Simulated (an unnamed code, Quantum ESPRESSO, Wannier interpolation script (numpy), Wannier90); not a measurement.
# 2H MnSeTe monolayer in the unnamed code and in Quantum ESPRESSO with Wannier90, part 2 of 3

The same cell of 2H MnSeTe monolayer goes through two programs. Which numbers are robust?

unnamed code, and Quantum ESPRESSO with Wannier90; PBE, plane waves, spinors with spin–orbit coupling; Wannier interpolation.

So far. Step 5 (Topological invariants): The lowest 47 bands and the next ones touch, or come too close for this mesh to tell, so no index of the whole zone is read. Step 6 (The Wannier set): The run wrote the overlaps, projections and energies for the next step.

**7. Berry-phase sums**

Level of this step: Wannier interpolation of PBE plane-wave DFT on spinors with spin-orbit coupling, norm-conserving fully relativistic potentials; rigid bands, intrinsic parts; majority spin along the axis (Wannier interpolation script (numpy)).

The Berry curvature peaks sharply where spin–orbit coupling splits states near the Fermi energy, so the sum is repeated on finer meshes, and a temperature smooths the occupation step.

A script picks the subspace from the projections, lowers the spread by a short descent, and takes spin and orbital operators from the orthonormalised projections. Pairs of states closer than 0.02 eV are damped in the spin and orbital sums (the key broadening serves the optics alone). Meshes are rounded to multiples of the Wannier mesh, and the results are averaged over the point group, which imposes its zeros and equalities. The tops of the windows are set anew from the energies on the Wannier mesh. The cell holds 16.5 Å along the normal, vacuum included. Logs give S/cm of that cell; tables and results give the sheet's conductance, and components with a current or field along the normal have no meaning. The axis is that of the majority spin, which the programs print as a positive magnetization.

Contents of berry.in:

```
seed = w
model = projections
fermi_energy = 1.56686
temperature = 300
threads = 4
electrons = 19
moments = 0.000 0.000 2.760  -0.000 0.000 -0.048  -0.000 -0.000 -0.095
meshes = 55 55 1  115 115 1  175 175 1
reduce_mesh = true
outer_window = -12.86 11.77
frozen_window = -12.86 4.57
subspace_iterations = 15
spread_steps = 150
start = atomic
broadening = 0.05
plane = -0.5 -0.5 -0.0  1 0 0  0 1 0
plane_points = 61
node_window = 0.2
node_mesh = 14
tight_binding_limit = true
bands_file = bands.tsv
path = 0 0 0  0.5 0 0  0.33333333 0.33333333 0  0 0 0
check_window = 1.5
```

Command:

```
> python berry.py berry.in
```

The program printed:

```text
Wannier interpolation of Berry-phase quantities

 bands 78, functions 28, k-points 25 (5 5 1), neighbours 8
 states in the outer window: 44 to 49; frozen: 26 to 26
 subspace: Omega_I = 34.7623 A^2 after 15 iterations; least singular value of the projections 3.11e-01; spread descent 150 steps; share on the trial orbitals 0.9774
 total spread 42.9156 A^2
   n      centre (A)                     spread (A^2)
   1    0.0009    0.0028    8.0028     3.9260
   2    0.0013    0.0049    7.7147     4.1291
   3    0.0002    0.0019    8.3586     0.6961
   4   -0.0002    0.0074    8.3660     1.1790
   5   -0.0002   -0.0058    8.3364     0.6800
   6   -0.0001   -0.0102    8.3244     0.8724
[...]
sums are averaged over 6 operations of the point group (3 with time reversal)
 Fermi level of the model for 19 electrons at 300 K: 1.6066 eV (+40 meV from the typed one)

 bands on the path within 1.5 eV of the Fermi level: miss against the run's own, r.m.s. 17.2 meV, largest 78 meV (655 levels)
 model ready after 3 s

 anomalous Hall conductivity at the Fermi level (S/cm)
   mesh            T = 0: yz          zx          xy    |  T: yz          zx          xy       seconds   points summed
   55   55    1          0.0         0.0        60.8  |         0.0         0.0       -26.3       0.8      3025
  115  115    1          0.0         0.0       -28.0  |         0.0         0.0       -34.3       0.7      2500
  175  175    1          0.0         0.0       -13.6  |         0.0         0.0       -43.3       1.5      5550
 mesh 55 55 1: spin Hall z:xy x:yz y:zx      -2.8       1.4       4.7; orbital     398.1     -60.9     -79.4; Nernst   0.000   0.000   1.889
 mesh 115 115 1: spin Hall z:xy x:yz y:zx       2.8       1.4       6.0; orbital     394.5     -60.8     -86.3; Nernst   0.000   0.000   1.541
 mesh 175 175 1: spin Hall z:xy x:yz y:zx       4.6       1.4       5.9; orbital     397.7     -60.8     -89.4; Nernst   0.000   0.000   1.655
 without the off-diagonal position elements, mesh 115 115 1, at T:         0.0         0.0       -38.5
 largest part removed by the averaging on the shifted mesh 55 55 1 (noise of model and mesh): ahc 0, shc 9, ohc 32

 at the Fermi level, T = 300 K: states below 19.000, density of states 2.661 /eV a cell
 anomalous Nernst conductivity yz zx xy (A/(m K)):     0.000     0.000     1.655
 plasma energies xx yy zz (eV):    2.238    2.238    0.000
 spin moment of the model (muB):    0.000    0.000    2.671
 orbital moment about the atoms (muB):   0.0000   0.0000   0.0446
 spin Hall conductivity ((hbar/e) S/cm); rows current, columns field
   x       -26.0        0.0        0.0
             0.0       26.0        1.4
             0.0       -5.9        0.0
   y         0.0       26.0       -1.4
            26.0        0.0        0.0
             5.9        0.0        0.0
   z         0.0        4.6        0.0
            -4.6        0.0        0.0
             0.0        0.0        0.0
 orbital (atom-centred) Hall conductivity ((hbar/e) S/cm); rows current, columns field
   x       369.8        0.0        0.0
             0.0     -369.8      -60.8
             0.0       89.4        0.0
   y         0.0     -369.8       60.8
          -369.8        0.0        0.0
           -89.4        0.0        0.0
   z         0.0      397.7        0.0
          -397.7        0.0        0.0
             0.0        0.0        0.0
 Berry curvature dipole D_ab:   0.0000  -0.0050   0.0000   0.0050   0.0000   0.0000   0.0000   0.0000   0.0000

[...]
curvature map on 61 x 61 points: largest |Omega| x y z (A^2)        9.9        9.9      701.0

 touching points of neighbouring bands within 0.2 eV: 0 found (0 s; the search isn't exhaustive)
    k (fractional)              lower band  E-EF (eV)  Chern number

 done after 7 s
```

Run time: 7.6 s. Hardware: 4 threads of Intel Xeon 6975P-C (Granite Rapids), shared host; peak memory 0.15 GiB.

Counting electrons on the dense mesh moves the Fermi energy by +40 meV from the typed one; the mesh and smearing of the self-consistent run and the miss of the model all enter. All sums of the script use the moved value.

The model follows the run's bands within 1.5 eV of the Fermi energy to 17 meV r.m.s. and 78 meV at worst, inside the 50 and 400 meV that were set as limits.

On the meshes from coarse to fine the Hall conductance at 300 K reads -0.112, -0.146 and -0.184 e²/h. The last step changes it by about 21 %, so the sum is not converged.

On the meshes from coarse to fine the spin Hall component z:xy at 300 K reads -0.012, 0.012 and 0.020 (hbar/e) e²/h. The value is small, and the last step changes it by about 0.008.

T = 300 K, mesh [175, 175, 1]. Table of anomalous Hall conductivity, xy by shift of the Fermi energy, zero at the neutral filling:

```csv
shift of the Fermi energy (eV),"anomalous Hall conductivity, xy (e²/h)"
-1.50,0.236
-1.40,0.365
-1.30,0.133
-1.20,0.027
-1.10,0.295
-1.00,0.559
-0.90,0.493
-0.80,0.239
-0.65,-0.017
-0.55,-0.03
-0.45,-0.026
-0.35,-0.023
-0.25,0.004
-0.15,0.136
-0.05,0.234
0.00,-0.184
0.05,-0.671
0.15,0.21
0.25,-0.594
0.35,-0.589
0.45,-0.621
0.55,-0.102
0.65,-0.679
0.80,-0.65
0.90,-0.752
1.00,-0.5
1.10,0.027
1.20,-0.159
1.30,0.343
1.40,-0.315
1.50,-0.267
```

T = 300 K, mesh [175, 175, 1]. Spin Hall conductivity, z:xy against shift of the Fermi energy, zero at the neutral filling:

shift of the Fermi energy (eV), spin Hall conductivity, z:xy ((hbar/e) e²/h) and a bar from the least value:
```
    -1.50     -0.877 
    -1.40     -0.191 #############
    -1.30      0.510 ###########################
    -1.20      0.656 ##############################
    -1.10      0.480 ###########################
    -1.00      0.362 ########################
    -0.90      0.264 ######################
    -0.80      0.153 ####################
    -0.65      0.046 ##################
    -0.55      0.036 ##################
    -0.45      0.033 ##################
    -0.35      0.030 ##################
    -0.25      0.016 #################
    -0.15     -0.054 ################
    -0.05     -0.140 ##############
     0.00      0.020 ##################
     0.05      0.261 ######################
     0.15      0.361 ########################
     0.25      0.186 #####################
     0.35      0.223 ######################
     0.45      0.359 ########################
     0.55      0.144 ####################
     0.65      0.389 #########################
     0.80      0.355 ########################
     0.90      0.386 #########################
     1.00      0.253 ######################
     1.10     -0.074 ################
     1.20      0.283 #######################
     1.30      0.607 #############################
     1.40      0.492 ###########################
     1.50      0.522 ###########################
```

**8. SCF on spinors, Quantum ESPRESSO**

The second program starts from the same cell and the same pattern of moments (typed as fractions of the valence charge, somewhat larger).

Starting order: parallel moments, majority spin along (0.00, 0.00, 1.00).

Contents of scf.in:

```
&control
  calculation = 'scf', prefix = 'w', outdir = './tmp', pseudo_dir = './pseudo'
/
&system
  ibrav = 0, nat = 3, ntyp = 3
  ecutwfc = 82
  occupations = 'smearing', smearing = 'fd', degauss = 0.003675
  nbnd = 59
  noncolin = .true., lspinorb = .true.
  starting_magnetization(1) = 0.400, angle1(1) = 0.0000, angle2(1) = 0.0000
/
&electrons
  conv_thr = 1e-09, mixing_beta = 0.4, mixing_mode = 'plain', electron_maxstep = 100
/
CELL_PARAMETERS angstrom
 3.50031242 -0.00000000 0.00000000
 -1.75015621 3.03135948 0.00000000
 0.00000000 0.00000000 16.47000000
ATOMIC_SPECIES
 Mn 1.0 Mn.upf
 Se 1.0 Se.upf
 Te 1.0 Te.upf
ATOMIC_POSITIONS crystal
 Mn -0.00000000 -0.00000000 0.50727205
 Se 0.33333333 0.66666667 0.59200292
 Te 0.33333333 0.66666667 0.40072502
K_POINTS automatic
 7 7 1 0 0 0
```

Command:

```
> OMP_NUM_THREADS=1 mpirun -n 4 pw.x -nk 4 -in scf.in > scf.out
```

The program printed:

```text
[excerpt: banner, timings and solver notes left out]
Program PWSCF v.7.5 starts
     bravais-lattice index     =            0
     lattice parameter (alat)  =       6.6146  a.u.
     unit-cell volume          =    1179.3276 (a.u.)^3
     number of atoms/cell      =            3
     number of atomic types    =            3
     number of electrons       =        47.00
     number of Kohn-Sham states=           59
[...]
Called by *egterg:
     Called by h_psi:
     General routines
     Parallel routines
=------------------------------------------------------------------------------=
   JOB DONE.
=------------------------------------------------------------------------------=
=------------------------------------------------------------------------------=
   JOB DONE.
=------------------------------------------------------------------------------=
[key lines of the parts left out:]
total magnetization       =    -0.00     0.00     2.76 Bohr mag/cell
!    total energy              =    -669.90426402 Ry
the Fermi energy is     1.5651 ev
convergence has been achieved in  15 iterations
```

This step gave:

```yaml
fermi_energy: 1.565 eV
magnetization: 0, 0, 2.76 μB
absolute_magnetization: 3.48 μB
```

The run ends ferromagnetic, in the typed pattern.

**9. States on the Wannier mesh**

This interface needs every point of a uniform mesh, without symmetry, and many empty states for the outer window.

Contents of nscf.in:

```
&control
  calculation = 'nscf', prefix = 'w', outdir = './tmp', pseudo_dir = './pseudo', verbosity = 'low'
/
&system
  ibrav = 0, nat = 3, ntyp = 3
  ecutwfc = 82
  occupations = 'smearing', smearing = 'fd', degauss = 0.003675
  nbnd = 122
  noncolin = .true., lspinorb = .true.
  starting_magnetization(1) = 0.400, angle1(1) = 0.0000, angle2(1) = 0.0000
  nosym = .true., noinv = .true.
/
&electrons
  conv_thr = 1e-09, mixing_beta = 0.4, mixing_mode = 'plain', electron_maxstep = 100, diago_full_acc = .true.
/
CELL_PARAMETERS angstrom
 3.50031242 -0.00000000 0.00000000
 -1.75015621 3.03135948 0.00000000
 0.00000000 0.00000000 16.47000000
ATOMIC_SPECIES
 Mn 1.0 Mn.upf
 Se 1.0 Se.upf
 Te 1.0 Te.upf
ATOMIC_POSITIONS crystal
 Mn -0.00000000 -0.00000000 0.50727205
 Se 0.33333333 0.66666667 0.59200292
 Te 0.33333333 0.66666667 0.40072502
K_POINTS crystal
25
 0.0000000000 0.0000000000 0.0000000000 0.04000000
 0.0000000000 0.2000000000 0.0000000000 0.04000000
 0.0000000000 0.4000000000 0.0000000000 0.04000000
 ... (the rest of the uniform mesh)
```

Command:

```
> OMP_NUM_THREADS=1 mpirun -n 4 pw.x -nk 4 -in nscf.in > nscf.out
```

The program printed:

```text
[excerpt: banner, timings and solver notes left out]
[banner, memory and clock lines left out]
     bravais-lattice index     =            0
     lattice parameter (alat)  =       6.6146  a.u.
     unit-cell volume          =    1179.3276 (a.u.)^3
     number of atoms/cell      =            3
     number of atomic types    =            3
     number of electrons       =        47.00
     number of Kohn-Sham states=          122
     kinetic-energy cutoff     =      82.0000  Ry
     charge density cutoff     =     328.0000  Ry
[...]
15.3899  15.4349  15.5962  15.6446  15.6810  15.7598  16.1393  16.1540
    17.0602  17.2142  17.3861  17.5086  17.9589  18.0100  18.0468  18.2308
    18.6597  18.6639  18.7752  18.8488  18.9061  19.0221  19.1924  19.1983
    20.4682  20.5085  20.9176  20.9996  21.4272  21.5509  21.6396  21.6792
    21.9096  21.9800
     the Fermi energy is     1.6074 ev
     (compare with:     1.5651 eV, computed in scf)
     XML data file, pseudopotentials, collected wavefunctions
```

**10. Overlaps, projections and spin matrices**

Overlaps between neighbouring points give spreads and the position operator; the spin matrices serve the spin current.

Contents of pw2wan.in:

```
&inputpp
  outdir = './tmp', prefix = 'w', seedname = 'w'
  write_mmn = .true., write_amn = .true., write_spn = .true., spn_formatted = .true.
/
```

Command:

```
> OMP_NUM_THREADS=1 mpirun -n 4 pw2wannier90.x -in pw2wan.in > pw2wannier90.out
```

The program printed:

```text
[excerpt: banner, timings and solver notes left out]
[banner, memory and clock lines left out]
     Reading nscf_save data
     ./tmp/w.save/
     IMPORTANT: XC functional enforced from input :
     Exchange-correlation= PBE
                           (   1   4   3   4   0   0   0)
     Any further DFT definition will be discarded
     Please, verify this is what you really want
     Reading collected, re-writing distributed wavefunctions
      Spin CASE ( non-collinear )
  Wannier mode is: standalone
  -----------------
  *** Reading nnkp
  -----------------
[...]
0.000000    0.000000    2.386855  2  1  1    1.000000
[... cut ...]
  *** Compute  A projections
  Number of local k points =       25
  AMN calculated
  ---------------
  *** Compute  M
  ---------------
  Number of local k points =       25
  MMN calculated
  ------------------
  *** Compute  Spin
  ------------------
  Number of local k points =       25
  SPIN calculated
  *** Orbital terms are not computed
  *** SHC terms are not computed
  ----------------
  *** Write bands
  ----------------
  *** Plot info is not printed
  *** Parity info is not printed
  ------------
  *** Stop pp
  ------------
     Internal routines:
     Internal routines:
```

**11. Wannier90**

The subspace is chosen for smoothness across the zone with the frozen states kept; with no localisation steps the functions are the projections of the trial orbitals on that subspace.

Contents of w.win:

```
num_wann = 28
num_bands = 94
exclude_bands = 1-28
dis_win_max = 20.93
dis_froz_max = 4.57
dis_num_iter = 100
dis_conv_tol = 1e-7
dis_mix_ratio = 0.8
num_iter = 0
conv_tol = 1e-6
conv_window = 4
num_print_cycles = 50
guiding_centres = true
spinors = true
spn_formatted = true
write_u_matrices = true
begin projections
f=-0.000000,-0.000000,0.507272:s;d
f=0.333333,0.666667,0.592003:s;p
f=0.333333,0.666667,0.400725:s;p
end projections
begin unit_cell_cart
ang
 3.50031242 -0.00000000 0.00000000
 -1.75015621 3.03135948 0.00000000
 0.00000000 0.00000000 16.47000000
end unit_cell_cart
begin atoms_frac
Mn -0.00000000 -0.00000000 0.50727205
Se 0.33333333 0.66666667 0.59200292
Te 0.33333333 0.66666667 0.40072502
end atoms_frac
mp_grid = 5 5 1
begin kpoints
 0.0000000000 0.0000000000 0.0000000000
 0.0000000000 0.2000000000 0.0000000000
 0.0000000000 0.4000000000 0.0000000000
 ... (the rest of the uniform mesh)
end kpoints
```

Command:

```
> OMP_NUM_THREADS=1 mpirun -n 4 wannier90.x w > wannier90.out
```

The program printed:

```text
[excerpt: banners, tables of k-points and intermediate centres left out]
                                    SYSTEM
                                    ------
                              Lattice Vectors (Ang)
                    a_1     3.500312  -0.000000   0.000000
                    a_2    -1.750156   3.031359   0.000000
                    a_3     0.000000   0.000000  16.470000
                   Unit Cell Volume:     174.75832  (Ang^3)
                        Reciprocal-Space Vectors (Ang^-1)
                    b_1     1.795036   1.036364  -0.000000
[...]
 All done: wannier90 exiting
```

Wannier90's subspace iteration was stopped at its cap, which is common practice; the check of the interpolation is the first test of the model.

This step gave:

```yaml
gauge_invariant_spread: 30.09 Å²
diagonal_spread: 0.06912 Å²
off_diagonal_spread: 14.04 Å²
total_spread: 44.20 Å²
```

Interpolated by postw90 (geninterp) along a path through the zone, the model misses the run's bands near the Fermi energy by 15 meV r.m.s. (68 meV at most).

(Part 2 of 3 ends here.)

[Logs and program files are shortened in this print: banners, set-up blocks, solver, clock and traceback lines can be left out without a mark of their own.]

[Logs are printed without paths, hosts, clocks, repeated set-up lines and the standing remarks that a program may print on its own settings, such as how far it seeks lower states.]

[Hosts, paths, dates, database ids (printed as entryN), source tags and the programs' standing remarks are cut or masked in the printed files.]

[Where a cell is said to come from a database of computed structures, the database is the Materials Project.]

[Lattice constants of own cells that a recipe calls measured were typed without a cited source.]
